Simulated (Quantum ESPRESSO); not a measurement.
# GaAs (6H polytype, cell built by hand): band edges, effective masses and transport, part 6 of 8

Wanted: the gap, valleys, effective masses and constant-relaxation-time transport of GaAs (6H polytype, cell built by hand).

Quantum ESPRESSO 7.5; DFT PBEsol, scalar-relativistic, plane waves, GBRV ultrasoft pseudopotentials.

So far, gap on the ground-state mesh (eV): step 2 (a first look on a coarse mesh) 0.456; step 3 (relaxing the structure) 0.446. The relaxed cell has a = 3.995, c = 19.629 Å (conventional setting).

### 7. Search between mesh points

An extremum need not lie on a mesh point. Small steps around each candidate give slope and curvature, and a Newton step moves towards the true extremum.

File bands.in:

```
&CONTROL
  verbosity = 'high'
  calculation = 'bands'
  prefix      = 'x'
  outdir      = './tmp'
  pseudo_dir  = './pseudo'
/
&SYSTEM
  nbnd = 90
  ibrav       = 0
  nat         = 12
  ntyp        = 2
  ecutwfc     = 45.0
  ecutrho     = 270.0
  occupations = 'fixed'
/
&ELECTRONS
  diago_full_acc = .true.
  diago_thr_init = 1.0d-9
  conv_thr         = 1.0d-12
  mixing_beta      = 0.7
  electron_maxstep = 100
/
ATOMIC_SPECIES
 Ga     69.7230  Ga.upf
 As     74.9216  As.upf
CELL_PARAMETERS angstrom
     3.994593580    0.000000000    0.000000000
    -1.997296790    3.459419518    0.000000000
     0.000000000    0.000000000   19.629020563
ATOMIC_POSITIONS crystal
 Ga     0.000000000   0.000000000  -0.000131942
 Ga     0.333333333   0.666666667   0.167017464
 Ga     0.666666667   0.333333333   0.333277305
 Ga     0.000000000   0.000000000   0.499868058
 Ga     0.666666667   0.333333333   0.667017464
 Ga     0.333333333   0.666666667   0.833277305
 As     0.000000000   0.000000000   0.125270708
 As     0.333333333   0.666666667   0.291640987
 As     0.666666667   0.333333333   0.457925479
 As     0.000000000   0.000000000   0.625270708
 As     0.666666667   0.333333333   0.791640987
 As     0.333333333   0.666666667   0.957925479
K_POINTS crystal
 19
   0.000000000 -0.500000000  0.250000000 1
   0.025438060 -0.512719030  0.250000000 1
   0.000000000 -0.477969994  0.250000000 1
   0.000000000 -0.500000000  0.375000000 1
   0.017987425 -0.493416146  0.250000000 1
   0.017987425 -0.524571279  0.250000000 1
   0.017987425 -0.508993712  0.338388348 1
   0.017987425 -0.508993712  0.161611652 1
   0.000000000 -0.484422433  0.338388348 1
   0.000000000 -0.484422433  0.161611652 1
  -0.025438060 -0.487280970  0.250000000 1
   0.000000000 -0.522030006  0.250000000 1
   0.000000000 -0.500000000  0.125000000 1
  -0.017987425 -0.506583854  0.250000000 1
  -0.017987425 -0.475428721  0.250000000 1
  -0.017987425 -0.491006288  0.161611652 1
  -0.017987425 -0.491006288  0.338388348 1
   0.000000000 -0.515577567  0.161611652 1
   0.000000000 -0.515577567  0.338388348 1
```

Run with:

```console
> OMP_NUM_THREADS=1 mpirun -n 4 pw.x -nk 4 -in bands.in > bands.out
```

What it wrote:

```text
[banner, memory and clock lines left out]
Program PWSCF v.7.5

     Atomic positions and unit cell read from directory:
     ./tmp/x.save/

     Message from routine setup:
     using ibrav=0 with symmetry is DISCOURAGED, use correct ibrav instead

     G-vector sticks info

     bravais-lattice index     =            0
     lattice parameter (alat)  =       7.5487  a.u.
     unit-cell volume          =    1830.5056 (a.u.)^3
     number of atoms/cell      =           12
     number of atomic types    =            2
     number of electrons       =       144.00
     number of Kohn-Sham states=           90
     kinetic-energy cutoff     =      45.0000  Ry
     charge density cutoff     =     270.0000  Ry
     Exchange-correlation= SLA  PW   PSX  PSC
                           (   1   4  10   8   0   0   0)

     celldm(1)=   7.548688  celldm(2)=   0.000000  celldm(3)=   0.000000
     celldm(4)=   0.000000  celldm(5)=   0.000000  celldm(6)=   0.000000

     crystal axes: (cart. coord. in units of alat)
               a(1) = (   1.000000   0.000000   0.000000 )
               a(2) = (  -0.500000   0.866025   0.000000 )
               a(3) = (   0.000000   0.000000   4.913897 )

     reciprocal axes: (cart. coord. in units 2 pi/alat)
               b(1) = (  1.000000  0.577350 -0.000000 )
               b(2) = (  0.000000  1.154701  0.000000 )
               b(3) = (  0.000000 -0.000000  0.203504 )

     PseudoPot. # 1 for Ga read from file:
     ./pseudo/Ga.upf
     Pseudo is Ultrasoft + core correction, Zval = 19.0
     Using radial grid of  871 points,  6 beta functions with:
                l(1) =   0
                l(2) =   0
                l(3) =   1
                l(4) =   1
                l(5) =   2
                l(6) =   2
     Q(r) pseudized with  8 coefficients,  rinner =    1.250   1.250   1.250
                                                       1.250   1.250

     PseudoPot. # 2 for As read from file:
     ./pseudo/As.upf
     Pseudo is Ultrasoft + core correction, Zval =  5.0
     Using radial grid of  875 points,  6 beta functions with:
                l(1) =   0
                l(2) =   0
                l(3) =   1
                l(4) =   1
                l(5) =   2
                l(6) =   2
     Q(r) pseudized with  8 coefficients,  rinner =    1.300   1.300   1.300
                                                       1.300   1.300

     atomic species   valence    mass     pseudopotential
     Ga               19.00    69.72300     Ga( 1.00)
     As                5.00    74.92160     As( 1.00)

     12 Sym. Ops. (no inversion) found ( 6 have fractional translation)

   Cartesian axes

     site n.     atom                  positions (alat units)
         1        Ga     tau(   1) = (   0.0000000   0.0000000  -0.0006483  )
         2        Ga     tau(   2) = (  -0.0000000   0.5773503   0.8207066  )
         3        Ga     tau(   3) = (   0.5000000   0.2886751   1.6376903  )
         4        Ga     tau(   4) = (   0.0000000   0.0000000   2.4563000  )
         5        Ga     tau(   5) = (   0.5000000   0.2886751   3.2776550  )
         6        Ga     tau(   6) = (  -0.0000000   0.5773503   4.0946387  )
         7        As     tau(   7) = (   0.0000000   0.0000000   0.6155673  )
         8        As     tau(   8) = (  -0.0000000   0.5773503   1.4330937  )
         9        As     tau(   9) = (   0.5000000   0.2886751   2.2501985  )
        10        As     tau(  10) = (   0.0000000   0.0000000   3.0725157  )
        11        As     tau(  11) = (   0.5000000   0.2886751   3.8900421  )
        12        As     tau(  12) = (  -0.0000000   0.5773503   4.7071469  )

   Crystallographic axes

     site n.     atom                  positions (cryst. coord.)
         1        Ga     tau(   1) = (  0.0000000  0.0000000 -0.0001319  )
         2        Ga     tau(   2) = (  0.3333333  0.6666667  0.1670175  )
         3        Ga     tau(   3) = (  0.6666667  0.3333333  0.3332773  )
         4        Ga     tau(   4) = (  0.0000000  0.0000000  0.4998681  )
         5        Ga     tau(   5) = (  0.6666667  0.3333333  0.6670175  )
         6        Ga     tau(   6) = (  0.3333333  0.6666667  0.8332773  )
         7        As     tau(   7) = (  0.0000000  0.0000000  0.1252707  )
         8        As     tau(   8) = (  0.3333333  0.6666667  0.2916410  )
         9        As     tau(   9) = (  0.6666667  0.3333333  0.4579255  )
        10        As     tau(  10) = (  0.0000000  0.0000000  0.6252707  )
        11        As     tau(  11) = (  0.6666667  0.3333333  0.7916410  )
        12        As     tau(  12) = (  0.3333333  0.6666667  0.9579255  )

     number of k points=    19
                       cart. coord. in units 2pi/alat
        k(    1) = (   0.0000000  -0.5773503   0.0508761), wk =   0.1052632
        k(    2) = (   0.0254381  -0.5773503   0.0508761), wk =   0.1052632
        k(    3) = (   0.0000000  -0.5519122   0.0508761), wk =   0.1052632
        k(    4) = (   0.0000000  -0.5773503   0.0763142), wk =   0.1052632
        k(    5) = (   0.0179874  -0.5593628   0.0508761), wk =   0.1052632
        k(    6) = (   0.0179874  -0.5953377   0.0508761), wk =   0.1052632
        [...]

                       cryst. coord.
        k(    1) = (   0.0000000  -0.5000000   0.2500000), wk =   0.1052632
        k(    2) = (   0.0254381  -0.5127190   0.2500000), wk =   0.1052632
        k(    3) = (   0.0000000  -0.4779700   0.2500000), wk =   0.1052632
        k(    4) = (   0.0000000  -0.5000000   0.3750000), wk =   0.1052632
        k(    5) = (   0.0179874  -0.4934161   0.2500000), wk =   0.1052632
        k(    6) = (   0.0179874  -0.5245713   0.2500000), wk =   0.1052632
        [...]

     Dense  grid:   137247 G-vectors     FFT dimensions: (  40,  40, 200)

     Smooth grid:    74481 G-vectors     FFT dimensions: (  36,  36, 160)

     Dynamical RAM for                 wfc:      12.81 MB

     Dynamical RAM for     wfc (w. buffer):      12.81 MB

     Dynamical RAM for           str. fact:       4.19 MB

     Dynamical RAM for           local pot:       0.00 MB

     Dynamical RAM for          nlocal pot:      30.75 MB

     Dynamical RAM for                qrad:       2.64 MB

     Dynamical RAM for          rho,v,vnew:      13.61 MB

     Dynamical RAM for           G-vectors:       8.42 MB

     Dynamical RAM for          h,s,v(r/c):       1.48 MB

     Dynamical RAM for          <psi|beta>:       0.30 MB

     Dynamical RAM for                 psi:      25.63 MB

     Dynamical RAM for                hpsi:      25.63 MB

     Dynamical RAM for                spsi:      25.63 MB

     Dynamical RAM for      wfcinit/wfcrot:      25.81 MB

     Dynamical RAM for           addusdens:     102.09 MB

     The potential is recalculated from file :
     ./tmp/x.save/charge-density

     Starting wfcs are   96 randomized atomic wfcs

     Band Structure Calculation
     Davidson diagonalization with overlap

     Computing kpt #:     1  of     5 on this pool

     Computing kpt #:     2  of     5 on this pool

     Computing kpt #:     3  of     5 on this pool

     Computing kpt #:     4  of     5 on this pool

     Computing kpt #:     5  of     5 on this pool

     ethr =  1.00E-09,  avg # of iterations = 42.4

     End of band structure calculation

          k = 0.0000-0.5774 0.0509 (  9372 PWs)   bands (ev):

   -86.9871 -86.9870 -86.9867 -86.9867 -86.9866 -86.9865 -86.9795 -86.9794
   -86.9793 -86.9792 -86.9787 -86.9786 -86.9773 -86.9772 -86.9758 -86.9757
   -86.9756 -86.9756  -7.7069  -7.7030  -7.6904  -7.6843  -7.6770  -7.6757
    -7.5737  -7.5733  -7.5727  -7.5705  -7.5645  -7.5588  -7.5584  -7.5531
    -7.5504  -7.5469  -7.5445  -7.5442  -7.5363  -7.5352  -7.5224  -7.5192
    -7.5136  -7.5114  -7.5114  -7.5108  -7.5035  -7.5027  -7.4979  -7.4968
    -3.8388  -3.7623  -3.6159  -3.4265  -3.2309  -3.1030   0.2733   0.3680
     0.5502   0.6834   0.7899   1.0096   3.6029   3.8104   4.3413   4.4104
     4.4840   4.6351   4.9220   5.2185   5.3020   5.6024   5.6959   5.9653
     8.2482   8.3834   8.7076   8.7618   9.0225   9.3291   9.4520  10.0250
    10.8670  11.3938  11.5629  11.8202  12.1825  12.4128  13.1054  13.4413
    13.9145  14.5479

          k = 0.0254-0.5774 0.0509 (  9354 PWs)   bands (ev):

   -86.9870 -86.9870 -86.9867 -86.9866 -86.9865 -86.9865 -86.9794 -86.9794
   -86.9792 -86.9792 -86.9786 -86.9786 -86.9772 -86.9771 -86.9758 -86.9757
   -86.9756 -86.9755  -7.7068  -7.7029  -7.6903  -7.6843  -7.6770  -7.6757
    -7.5736  -7.5732  -7.5727  -7.5704  -7.5644  -7.5589  -7.5584  -7.5532
    -7.5504  -7.5470  -7.5446  -7.5443  -7.5362  -7.5350  -7.5224  -7.5192
[...]
13.9280  14.3865

          k = 0.0000-0.5519 0.0509 (  9360 PWs)   bands (ev):

[...]
13.9331  14.5447

          k = 0.0000-0.5774 0.0763 (  9350 PWs)   bands (ev):

[...]
13.9887  14.3934

     [... levels at further points cut ...]
          k = 0.0000-0.5953 0.0689 (  9338 PWs)   bands (ev):

[...]
-7.5736  -7.5729  -7.5729  -7.5710  -7.5637  -7.5596  -7.5580  -7.5541
    -7.5492  -7.5463  -7.5454  -7.5446  -7.5359  -7.5352  -7.5220  -7.5199
    -7.5130  -7.5114  -7.5114  -7.5111  -7.5035  -7.5029  -7.4978  -7.4970
    -3.8414  -3.7904  -3.5903  -3.4648  -3.2013  -3.1166   0.2879   0.3502
     0.5749   0.6560   0.8486   1.0026   3.6302   3.8118   4.2862   4.3823
     4.5025   4.6004   4.9864   5.2333   5.3171   5.5773   5.7597   5.9365
     8.2260   8.3512   8.6860   8.7207   9.0986   9.3116   9.5813  10.0021
    10.9245  11.2976  11.5877  11.8856  12.0217  12.2713  13.3236  13.6540
    14.0055  14.4591

     XML data file, pseudopotentials, collected wavefunctions
```

Wall time 1.8 min (4 MPI ranks of Arm Neoverse V1, shared host); peak memory 0.21 GiB.

### 8. Search between mesh points

File bands.in:

```
&CONTROL
  verbosity = 'high'
  calculation = 'bands'
  prefix      = 'x'
  outdir      = './tmp'
  pseudo_dir  = './pseudo'
/
&SYSTEM
  nbnd = 90
  ibrav       = 0
  nat         = 12
  ntyp        = 2
  ecutwfc     = 45.0
  ecutrho     = 270.0
  occupations = 'fixed'
/
&ELECTRONS
  diago_full_acc = .true.
  diago_thr_init = 1.0d-9
  conv_thr         = 1.0d-12
  mixing_beta      = 0.7
  electron_maxstep = 100
/
ATOMIC_SPECIES
 Ga     69.7230  Ga.upf
 As     74.9216  As.upf
CELL_PARAMETERS angstrom
     3.994593580    0.000000000    0.000000000
    -1.997296790    3.459419518    0.000000000
     0.000000000    0.000000000   19.629020563
ATOMIC_POSITIONS crystal
 Ga     0.000000000   0.000000000  -0.000131942
 Ga     0.333333333   0.666666667   0.167017464
 Ga     0.666666667   0.333333333   0.333277305
 Ga     0.000000000   0.000000000   0.499868058
 Ga     0.666666667   0.333333333   0.667017464
 Ga     0.333333333   0.666666667   0.833277305
 As     0.000000000   0.000000000   0.125270708
 As     0.333333333   0.666666667   0.291640987
 As     0.666666667   0.333333333   0.457925479
 As     0.000000000   0.000000000   0.625270708
 As     0.666666667   0.333333333   0.791640987
 As     0.333333333   0.666666667   0.957925479
K_POINTS crystal
 19
   0.000000000 -0.500000000  0.381961292 1
   0.008479353 -0.504239677  0.381961292 1
   0.000000000 -0.492656665  0.381961292 1
   0.000000000 -0.500000000  0.423627959 1
   0.005995808 -0.497805382  0.381961292 1
   0.005995808 -0.508190426  0.381961292 1
   0.005995808 -0.502997904  0.411424074 1
   0.005995808 -0.502997904  0.352498509 1
   0.000000000 -0.494807478  0.411424074 1
   0.000000000 -0.494807478  0.352498509 1
  -0.008479353 -0.495760323  0.381961292 1
   0.000000000 -0.507343335  0.381961292 1
   0.000000000 -0.500000000  0.340294625 1
  -0.005995808 -0.502194618  0.381961292 1
  -0.005995808 -0.491809574  0.381961292 1
  -0.005995808 -0.497002096  0.352498509 1
  -0.005995808 -0.497002096  0.411424074 1
   0.000000000 -0.505192522  0.352498509 1
   0.000000000 -0.505192522  0.411424074 1
```

What it wrote:

```text
[banner, memory and clock lines left out]
Program PWSCF v.7.5

     Atomic positions and unit cell read from directory:
     ./tmp/x.save/

     Message from routine setup:
     using ibrav=0 with symmetry is DISCOURAGED, use correct ibrav instead

     G-vector sticks info

     bravais-lattice index     =            0
     lattice parameter (alat)  =       7.5487  a.u.
     unit-cell volume          =    1830.5056 (a.u.)^3
     number of atoms/cell      =           12
     number of atomic types    =            2
     number of electrons       =       144.00
[...]
k = 0.0085-0.5774 0.0777 (  9343 PWs)   bands (ev):

[...]
13.9756  14.3518

          k = 0.0000-0.5689 0.0777 (  9346 PWs)   bands (ev):

[...]
13.9827  14.3744

          k = 0.0000-0.5774 0.0862 (  9348 PWs)   bands (ev):

[...]
13.9225  14.2641

     [... levels at further points cut ...]
          k = 0.0000-0.5833 0.0837 (  9346 PWs)   bands (ev):

[...]
8.2294   8.3035   8.6800   8.6866   9.1562   9.2784   9.6938   9.9402
    10.9894  11.2093  11.6357  11.8821  11.9527  12.1649  13.5220  13.8370
    13.9434  14.2962

     XML data file, pseudopotentials, collected wavefunctions
```

Elapsed: 1.8 min, on 4 MPI ranks; peak memory 0.21 GiB.

(Continued in part 7 of 8.)

[Launcher and loader lines and one remark on files are left out of these logs.]

[Logs are printed without paths, hosts, clocks, repeated set-up lines and the standing remarks that a program may print on its own settings, such as how far it seeks lower states.]

[Hosts, paths, dates, database ids (printed as entryN), source tags and the programs' standing remarks are cut or masked in the printed files.]
